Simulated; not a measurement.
**Magnetic state of Rh/1 ML Cr on Rh(001), 2 substrate layers from several starts**

A self-consistent run ends on one state, which hangs on the start. Several orders of Rh/1 ML Cr on Rh(001), 2 substrate layers are therefore started and their energies compared.

Calculated with an electronic-structure code; LDA; plane-wave spin-polarised DFT, collinear, PAW, self-consistent single point; PAW set soft_1.

**1. The structure**

The cell holds 4 atoms: 3 Rh and 1 Cr. Its edges and angles: a = 2.684 Å, b = 2.684 Å, c = 19.516 Å, α = 90.0°, β = 90.0°, γ = 90.0°. pseudomorphic film on a typed substrate lattice, hard-sphere layer spacings, unrelaxed, 14 A of vacuum. Vacuum lies along c.

**2. Order 1, typed as ferro +**

The first start has every moment pointing the same way.

Contents of input.yaml:

```yaml
crystal:
  lattice:
    - [2.683965, 0.0, 0.0]
    - [0.0, 2.683965, 0.0]
    - [0.0, 0.0, 19.516114]
  atoms:
    - { symbol: Rh, position: [0.0, 0.0, 0.358678] }
    - { symbol: Rh, position: [0.5, 0.5, 0.455923] }
    - { symbol: Cr, position: [0.0, 0.0, 0.548623], spin: 2.5 }
    - { symbol: Rh, position: [0.5, 0.5, 0.641322] }
magnetization:
  spin_polarized: true
kpoints:
  mp_grid: { grid: [16, 16, 1] }
hamiltonian:
  xc: lda
  pseudopotentials: { kind: paw, paw: { folder: soft_1 }, xc_functional: pbe }
scf:
  occupations: { method: fermi_dirac, width: 0.1 }
  lower_state_search: "off"
checkpoint:
  write: ground.run
  compress: false
  write_wavefunctions: false
  write_every: 100000
```

Command:

```
$ dft run input.yaml --threads 4 --pin off --max-ram 8192MiB --backend cpu --events-out ev --progress --plain --runs-dir out
```

Numbers of over 12 decimals in the logs are rounded to 6 here.

Log:

```text
Engine: dft, aarch64-unknown-linux-gnu
Pseudopotentials: kind: paw
Pseudopotential: Rh, paw, valence charge 17, recommended cutoff 420 eV (normal), soft_1/Rh.paw
Pseudopotential: Cr, paw, valence charge 14, recommended cutoff 420 eV (normal), soft_1/Cr.paw
Functional definition: SPW92
  exchange = slater_x
  correlation = pw_c
Crystal: 4 atoms, lattice volume = 140.588 Å³
Basis set: ecut = 420 eV, 2781 PW (Γ)
Bands: 41, of which v1, the nominal top of the filled ones, is band 33 counted from 1 (32 counted from 0)
Symmetry: 8 space group operations
Space group: P4mm (ITA 99), of the structure as read, at distance tolerance 5.2e-5 Å
Magnetic group: BNS 99.163 (UNI 823), of the structure as read, at distance tolerance 5.2e-5 Å
k-points: 45 of 256
Non-local potential: Rh, projectors of the file, l = 0: 3, l = 1: 2, l = 2: 2, l = 3: 1
Non-local potential: Cr, projectors of the file, l = 0: 3, l = 1: 2, l = 2: 3, l = 3: 1
PAW form: soft (Blöchl's): semilocal exchange-correlation on the pseudo side does not see the compensation charge
PAW frozen core: Rh, regenerated for the run's functional, and the local potential with it (the file was generated under x = pbe(κ = 0.804, μ = 0.219515), c = pbe(β = 0.066725))
PAW frozen core: Cr, regenerated for the run's functional, and the local potential with it (the file was generated under x = pbe(κ = 0.804, μ = 0.219515), c = pbe(β = 0.066725))
PAW one-centre angular grid: Rh, 590 points (default); XC on 64 Gauss nodes
PAW one-centre angular grid: Cr, 590 points (default); XC on 64 Gauss nodes
Initial density: superposition of atomic densities (neutral atoms: chi_scale 0, normalization atom)
Starting moments: Σ|m| = 2.5 μB on 1 of 4 sites
Initial wavefunctions: pseudopotential atomic-orbital guess
Functional: x = slater, c = lda
SCF iter   1: F=—  HF=-22160.086797 eV  |F-HF|=—  |Δ(HF+E_count)|=         —  Δρ=9.53e-2 (↑9.53e-2 ↓2.81e-2)  dr2=1.87e1  dr2_m=2.41e0  M=1.088 μB ∫|m|=1.433 μB  β_m=0.30  ethr=3.10e-3  ⟨swp⟩=8.7  Hψ=16991  notcnv=0
preconditioner: auto → LDOS  [metal: Δε(μ)=0.005 eV  Ē_g=5.688 eV  σ=0.100 eV  W_gap=0.01  n_scr=26 (ndim 8)  ℏωp=18.0 eV  f_vac=0.538  D(μ)=5.71/eV (n_scr^D=52)]
spin=Collinear: LDOS preconditioning applied to the charge; magnetization (m = ρ↑ − ρ↓) channel mixes plain (no charge-response kernel on spin).
SCF iter   2: F=—  HF=-22156.981656 eV  |F-HF|=—  |Δ(HF+E_count)|=    3.11e0  Δρ=4.78e-2 (↑4.78e-2 ↓1.51e-2)  dr2=5.56e0  dr2_m=7.65e-1  M=1.241 μB ∫|m|=1.585 μB  β_m=0.30  ethr=3.10e-3  ⟨swp⟩=2.7  Hψ=8103  notcnv=0  defer=23
SCF iter   3: F=—  HF=-22156.555618 eV  |F-HF|=—  |Δ(HF+E_count)|=   4.26e-1  Δρ=2.30e-2 (↑2.30e-2 ↓1.31e-2)  dr2=1.43e0  dr2_m=2.90e-1  M=1.245 μB ∫|m|=1.654 μB  β_m=0.30  ethr=3.10e-3  ⟨swp⟩=2.1  Hψ=6142  notcnv=0  defer=23
SCF iter   4: F=—  HF=-22156.515308 eV  |F-HF|=—  |Δ(HF+E_count)|=   4.03e-2  Δρ=1.94e-2 (↑1.94e-2 ↓8.64e-3)  dr2=5.13e-1  dr2_m=2.34e-1  M=1.118 μB ∫|m|=1.550 μB  β_m=0.30  ethr=2.20e-3  ⟨swp⟩=2.4  Hψ=4946  notcnv=0  defer=20
SCF iter   5: F=—  HF=-22156.531457 eV  |F-HF|=—  |Δ(HF+E_count)|=   1.61e-2  Δρ=1.57e-2 (↑1.57e-2 ↓7.77e-3)  dr2=2.82e-1  dr2_m=1.66e-1  M=1.038 μB ∫|m|=1.480 μB  β_m=0.30  ethr=7.89e-4  ⟨swp⟩=1.8  Hψ=4250  notcnv=0  defer=20
SCF iter   6: F=—  HF=-22156.537741 eV  |F-HF|=—  |Δ(HF+E_count)|=   6.28e-3  Δρ=9.07e-3 (↑8.48e-3 ↓9.07e-3)  dr2=2.37e-3  dr2_m=9.84e-2  M=0.999 μB ∫|m|=1.445 μB  β_m=0.30  ethr=4.34e-4  ⟨swp⟩=2.0  Hψ=5070  notcnv=0  defer=20
SCF iter   7: F=—  HF=-22156.549663 eV  |F-HF|=—  |Δ(HF+E_count)|=   1.19e-2  Δρ=8.18e-3 (↑8.18e-3 ↓7.91e-3)  dr2=2.46e-3  dr2_m=8.31e-2  M=0.931 μB ∫|m|=1.373 μB  β_m=0.30  ethr=3.65e-6  ⟨swp⟩=2.4  Hψ=6028  notcnv=0  defer=20
SCF iter   8: F=—  HF=-22156.559689 eV  |F-HF|=—  |Δ(HF+E_count)|=   1.00e-2  Δρ=7.62e-3 (↑7.62e-3 ↓6.94e-3)  dr2=2.67e-3  dr2_m=6.82e-2  M=0.874 μB ∫|m|=1.309 μB  β_m=0.30  ethr=3.65e-6  ⟨swp⟩=1.8  Hψ=4358  notcnv=0  defer=20
SCF iter   9: F=—  HF=-22156.567530 eV  |F-HF|=—  |Δ(HF+E_count)|=   7.84e-3  Δρ=6.62e-3 (↑6.20e-3 ↓6.62e-3)  dr2=4.57e-4  dr2_m=5.29e-2  M=0.830 μB ∫|m|=1.255 μB  β_m=0.30  ethr=3.65e-6  ⟨swp⟩=2.1  Hψ=5702  notcnv=0  defer=20
SCF iter  10: F=—  HF=-22156.573756 eV  |F-HF|=—  |Δ(HF+E_count)|=   6.23e-3  Δρ=6.04e-3 (↑6.04e-3 ↓5.77e-3)  dr2=1.04e-3  dr2_m=4.49e-2  M=0.783 μB ∫|m|=1.196 μB  β_m=0.30  ethr=7.03e-7  ⟨swp⟩=2.2  Hψ=5389  notcnv=0  defer=20
[...]
spin-set hold released at iteration 12 (site moments contracting): the magnetisation degrees of freedom join the quasi-Newton model from the next iteration; the mixer history was flushed
[...]
SCF iter  28: F=-22156.616659 eV  HF=-22156.616659 eV  |F-HF|=1.38e-10  |Δ(HF+E_count)|=  2.91e-11  Δρ=1.92e-7 (↑1.92e-7 ↓1.38e-7)  dr2=1.68e-10  dr2_m=2.42e-11  M=0.000 μB ∫|m|=0.000 μB  β_m=1.00  ethr=1.48e-12  ⟨swp⟩=1.1  Hψ=9499  notcnv=0
Mixer restart at iter 28: flushing history
SCF iter  29: F=-22156.616659 eV  HF=-22156.616659 eV  |F-HF|=6.51e-7  |Δ(HF+E_count)|=   6.97e-9  Δρ=3.56e-6 (↑3.47e-6 ↓3.56e-6)  dr2=6.57e-7  dr2_m=6.11e-12  M=0.000 μB ∫|m|=0.000 μB  β_m=1.00  ethr=1.00e-12  ⟨swp⟩=2.5  Hψ=7237  notcnv=0  defer=18  κ⁻¹=1.0e0(r=1)
iter 30 met the thresholds in force, and the SCF goes on: an eigenvalue changes by 12.85 meV, over its tolerance of 1.00 meV (output.eigenvalues, Limitations)
SCF iter  30: F=-22156.616659 eV  HF=-22156.616659 eV  |F-HF|=1.08e-8  |Δ(HF+E_count)|=   6.63e-9  Δρ=6.50e-7 (↑6.50e-7 ↓6.40e-7)  dr2=1.11e-8  dr2_m=6.07e-12  M=0.000 μB ∫|m|=0.000 μB  β_m=1.00  ethr=1.00e-12  ⟨swp⟩=1.1  Hψ=9590  notcnv=0  κ⁻¹=2.4e-3(r=2)
iter 31 met the thresholds in force, and the SCF goes on: an eigenvalue changes by 5.40 meV, over its tolerance of 1.00 meV (output.eigenvalues, Limitations)
SCF iter  31: F=-22156.616659 eV  HF=-22156.616659 eV  |F-HF|=2.42e-9  |Δ(HF+E_count)|=  2.47e-10  Δρ=5.08e-7 (↑5.08e-7 ↓4.94e-7)  dr2=2.52e-9  dr2_m=5.56e-12  M=0.000 μB ∫|m|=0.000 μB  β_m=1.00  ethr=1.00e-12  ⟨swp⟩=1.0  Hψ=9994  notcnv=0  κ⁻¹=2.5e-4(r=3)
iter 32 met the thresholds in force, and the SCF goes on: an eigenvalue changes by 12.26 meV, over its tolerance of 1.00 meV (output.eigenvalues, Limitations)
SCF iter  32: F=-22156.616659 eV  HF=-22156.616659 eV  |F-HF|=1.03e-8  |Δ(HF+E_count)|=  1.75e-10  Δρ=6.68e-7 (↑6.68e-7 ↓6.25e-7)  dr2=1.06e-8  dr2_m=4.64e-12  M=0.000 μB ∫|m|=0.000 μB  β_m=1.00  ethr=1.00e-12  ⟨swp⟩=1.0  Hψ=9333  notcnv=0  κ⁻¹=1.2e-4(r=4)
SCF iter  33: F=-22156.616659 eV  HF=-22156.616659 eV  |F-HF|=0.00e0  |Δ(HF+E_count)|=  3.06e-10  Δρ=9.25e-8 (↑5.76e-8 ↓9.25e-8)  dr2=3.00e-11  dr2_m=3.92e-12  M=0.000 μB ∫|m|=0.000 μB  ethr=1.00e-12  ⟨swp⟩=1.0  Hψ=8785  notcnv=0
WARN: the starting moments were not kept: the SCF closed with an absolute magnetisation of 9.7e-6 μB, where they sum to 2.5 μB in size (1 site). That is at most 0.1 of that sum. Measured as dr2_m measures the in/out step, that magnetisation stands 4.2e-11 eV from none, at or under the dr2_threshold of 1.0e-7 eV: it is no larger than a step whose dr2_m would equal this threshold. The system may hold no moment; this SC [...]
SCF 1 converged in 33 iterations: F = -22156.616659 eV  dr2 = 3.00e-11
  greatest PAW one-centre occupation: 1.001 electrons in one spin orbital (limit 2), on the Cr atom at site 2 (counted from 0), in its partial waves of l = 0
SCF converged after 33 iterations
an eigenvalue changed by more than its tolerance at an iteration that met the thresholds in force, so the SCF went on 5 times, its first undamped step at iteration 28: the last check found none over its tolerance
Magnetization: 0.0000 μB (32.5000 up, 32.5000 down)
Absolute magnetization: 0.0000 μB (∫|ρ↑−ρ↓|, with the PAW one-centre terms)
Spin contamination: 0.0000 ħ² per cell (⟨S²⟩ above its minimum at these occupations)
Per-site moments (μB) at R_I (Å): [(-2.856052161832465e-7, 1.107134), (-1.1120529515469817e-6, 1.081571), (5.95049858651088e-6, 1.081566), (1.4123167627964283e-6, 1.081566)]
Free energy (F): -22156.616659 eV
Harris-Foulkes:  -22156.616659 eV  (|F-HF|=0.00e0)
Internal energy: -22156.393721 eV  (E = F + TS)
E sigma→0 (E₀):  -22156.505190 eV
Entropy (-TS):   -0.222938 eV (-55.735 meV/atom)
Fermi energy:    4.793033 eV
--- Per-component energies (eV) ---
  E_band       = -1473.748795
  E_kinetic    = 1908.425098
  E_local      = -72962.649891  (includes V_loc(G=0)·N_el)
  E_nonlocal   = 962.843349
  E_hartree    = 35332.449981
  E_xc         = -712.313776
  E_vxc        = -899.490265  (∫ρ·V_xc dr)
  E_paw        = -11605.559981  (= ΣΔE_a)
  E_vpaw       = -1147.777384  (= ΣTr[D̂ρ^β])
  E_aug_tail   = 0.000741  (compensation charges beyond the density's cutoff)
  E_ewald      = 24918.178187
  E_core_change = 2.232571  (= ΣΔE_core)
  E_smearing   = -0.222938  (= −TS)
  E_closure    = 0.000000  (closes the sum)
  Σ components = -22156.616659   (vs F -22156.616659, Δ=0.00e0)
```

Wall time 49 s (4 threads of Arm Neoverse V1, shared host); peak memory 0.62 GiB.

In the SCF lines HF is the Harris–Foulkes energy and dr2 the Hartree energy of the density residual, in eV; the loop may stop once dr2 is under the threshold and the program's other checks hold. Hψ counts applications of the Hamiltonian.

The site moment vanishes on all atoms.

The run ends non-magnetic by the rule used here (no moment over 0.15 μB; the largest is 0.000).

**3. Run 2 (antiferro q=(1/2,1/2,0) +−)**

Wavevectors q are in fractions of the reciprocal vectors of the first cell as typed.

Opposed moments come next; the k mesh has the same density, so that energies compare.

The cell is doubled to 8 atoms to hold this order.

input.yaml, the sections that differ from step 2:

```yaml
crystal:
  lattice:
    - [5.36793, 0.0, 0.0]
    - [2.683965, 2.683965, 0.0]
    - [0.0, 0.0, 19.516114]
  atoms:
    - { symbol: Rh, position: [0.0, 0.0, 0.358678] }
    - { symbol: Rh, position: [0.5, 0.0, 0.358678] }
    - { symbol: Rh, position: [0.0, 0.5, 0.455923] }
    - { symbol: Rh, position: [0.5, 0.5, 0.455923] }
    - { symbol: Cr, position: [0.0, 0.0, 0.548623], spin: 2.5 }
    - { symbol: Cr, position: [0.5, 0.0, 0.548623], spin: -2.5 }
    - { symbol: Rh, position: [0.0, 0.5, 0.641322] }
    - { symbol: Rh, position: [0.5, 0.5, 0.641322] }
kpoints:
  mp_grid: { grid: [8, 16, 1] }
# magnetization, hamiltonian, scf, checkpoint: as in step 2
```

Log:

```text
[...]
Crystal: 8 atoms, lattice volume = 281.175 Å³
Basis set: ecut = 420 eV, 5497 PW (Γ)
Bands: 81, of which v1, the nominal top of the filled ones, is band 65 counted from 1 (64 counted from 0)
[... 1 set-up line left out ...]
[...]
k-points: 25 of 128
[...]
Starting moments: Σ|m| = 5 μB on 2 of 8 sites
Starting magnetic order: antiferromagnet; a translation exchanges its spin sublattices: spin-degenerate at every k-point
[...]
SCF iter   1: F=—  HF=-44320.309703 eV  |F-HF|=—  |Δ(HF+E_count)|=         —  Δρ=6.70e-2 (↑6.70e-2 ↓6.70e-2)  dr2=3.26e1  dr2_m=4.40e0  M=0.000 μB ∫|m|=2.734 μB  β_m=0.30  ethr=3.10e-3  ⟨swp⟩=7.9  Hψ=8779  notcnv=0  defer=11
[...]
SCF iter  28: F=-44313.262849 eV  HF=-44313.262849 eV  |F-HF|=7.28e-11  |Δ(HF+E_count)|=   2.71e-9  Δρ=9.31e-8 (↑9.31e-8 ↓9.31e-8)  dr2=7.30e-11  dr2_m=1.22e-11  M=0.000 μB ∫|m|=2.691 μB  ethr=1.00e-12  ⟨swp⟩=1.1  Hψ=4224  notcnv=0
SCF 1 converged in 28 iterations: F = -44313.262849 eV  dr2 = 7.30e-11
[...]
SCF converged after 28 iterations
[...]
Magnetization: 0.0000 μB (65.0000 up, 65.0000 down)
Absolute magnetization: 2.7311 μB (∫|ρ↑−ρ↓|, with the PAW one-centre terms)
[...]
Per-site moments (μB) at R_I (Å): [(-0.00391819, 1.107134), (0.00391819, 1.107134), (-3.0367031131573125e-17, 1.081571), (8.560885235538369e-17, 1.081571), (1.146455, 1.081566), (-1.146455, 1.081566), (-1.0402189279081408e-16, 1.081566), (1.1006118476517804e-16, 1.081566)]
Free energy (F): -44313.262849 eV
[...]
Internal energy: -44312.824623 eV  (E = F + TS)
E sigma→0 (E₀):  -44313.043736 eV
Entropy (-TS):   -0.438225 eV (-54.778 meV/atom)
Fermi energy:    4.780583 eV
[...]
```

Wall time 56 s (4 threads); peak memory 1.1 GiB.

Site moment by atom:

```csv
atom,site moment (μB)
Rh1,0.00
Rh2,0.00
Rh3,0.00
Rh4,0.00
Cr5,1.15
Cr6,-1.15
Rh7,0.00
Rh8,0.00
```

The run ends antiferromagnetic, with moments up to 1.15 μB, 3.69 meV an atom below the first run in free energy.

**4. Run 3 (antiferro q=(0,1/2,0) +−)**

The density is converged from the given moments; the state reached depends on that start.

This order needs a doubled cell of 8 atoms.

This run holds the same structure in another cell (a 5.368 → 2.684 Å, b 3.796 → 5.368 Å, γ 45.0 → 90.0°).

input.yaml, the sections that differ from step 3:

```yaml
crystal:
  lattice:
    - [2.683965, 0.0, 0.0]
    - [0.0, 5.36793, 0.0]
    - [0.0, 0.0, 19.516114]
  atoms:
    - { symbol: Rh, position: [0.0, 0.0, 0.358678] }
    - { symbol: Rh, position: [0.0, 0.5, 0.358678] }
    - { symbol: Rh, position: [0.5, 0.25, 0.455923] }
    - { symbol: Rh, position: [0.5, 0.75, 0.455923] }
    - { symbol: Cr, position: [0.0, 0.0, 0.548623], spin: 2.5 }
    - { symbol: Cr, position: [0.0, 0.5, 0.548623], spin: -2.5 }
    - { symbol: Rh, position: [0.5, 0.25, 0.641322] }
    - { symbol: Rh, position: [0.5, 0.75, 0.641322] }
kpoints:
  mp_grid: { grid: [16, 8, 1] }
# magnetization, hamiltonian, scf, checkpoint: as in step 3
```

Log:

```text
[...]
Crystal: 8 atoms, lattice volume = 281.175 Å³
Basis set: ecut = 420 eV, 5509 PW (Γ)
Bands: 81, of which v1, the nominal top of the filled ones, is band 65 counted from 1 (64 counted from 0)
Symmetry: 4 space group operations
[...]
k-points: 45 of 128
[...]
Starting moments: Σ|m| = 5 μB on 2 of 8 sites
[...]
Free energy (F): -44313.233949 eV
[...]
Internal energy: -44312.791012 eV  (E = F + TS)
E sigma→0 (E₀):  -44313.012481 eV
Entropy (-TS):   -0.442937 eV (-55.367 meV/atom)
Fermi energy:    4.791041 eV
[...]
[key lines of the parts left out:]
SCF converged after 25 iterations
Magnetization: 0.0000 μB (65.0000 up, 65.0000 down)
```

Run time: 66 s. Hardware: 4 threads; peak memory 1.4 GiB.

Site moment by atom:

```csv
atom,site moment (μB)
Rh1,0.010
Rh2,-0.010
Rh3,0.000
Rh4,0.000
Cr5,0.406
Cr6,-0.406
Rh7,0.000
Rh8,0.000
```

The run ends antiferromagnetic, with moments up to 0.406 μB, 0.0788 meV an atom below the first run in free energy.

**5. The states side by side**

Lowest of the starts tried; no proof of the ground state; «order kept» is no where a typed moment turned over or fell under 0.15 μB. Ranking, by row:

```csv
typed order,final state,order kept,energy over the lowest (meV an atom),energy (meV a magnetic atom),largest moment (μB),net moment (μB a cell),atoms
"antiferro q=(1/2,1/2,0) +-",antiferromagnetic,yes,0,0,1.146,0,8
"antiferro q=(0,1/2,0) +-",antiferromagnetic,yes,3.612,14.45,0.406,0,8
ferro +,non-magnetic,no,3.691,14.77,0,0,4
```

**6. What came out**

```
lowest state found                : antiferromagnetic (typed antiferro q=(1/2,1/2,0) +−)
largest site moment in that state : 1.15 μB
net moment a cell in that state   : 0 μB
next state                        : antiferromagnetic, 14.4 meV a magnetic atom higher
```

Of the runs that finished, the antiferromagnetic state from the start «antiferro q=(1/2,1/2,0) +−» lies lowest, with moments up to 1.15 μB, 14 meV a magnetic atom below the next, another antiferromagnetic state. 1 of 3 starts lost or turned typed moments, so their energies belong to the state reached, not the one typed.

**Limits.** Only free energies at a smearing of 0.1 eV are compared; with states at the Fermi level the differences shift at zero width. Only the starts of this study were tried, which is no proof of the ground state: further patterns and wavevectors are not in the ranking. The program's own search for lower states was off in the run that this rests on.

[Logs and program files are shortened in this print: banners, set-up blocks, solver, clock and traceback lines can be left out without a mark of their own.]

[Logs are printed without paths, hosts, clocks, repeated set-up lines and the standing remarks that a program may print on its own settings, such as how far it seeks lower states.]

[Hosts, paths, dates, database ids (printed as entryN), source tags and the programs' standing remarks are cut or masked in the printed files.]

[Where a cell is said to come from a database of computed structures, the database is the Materials Project.]
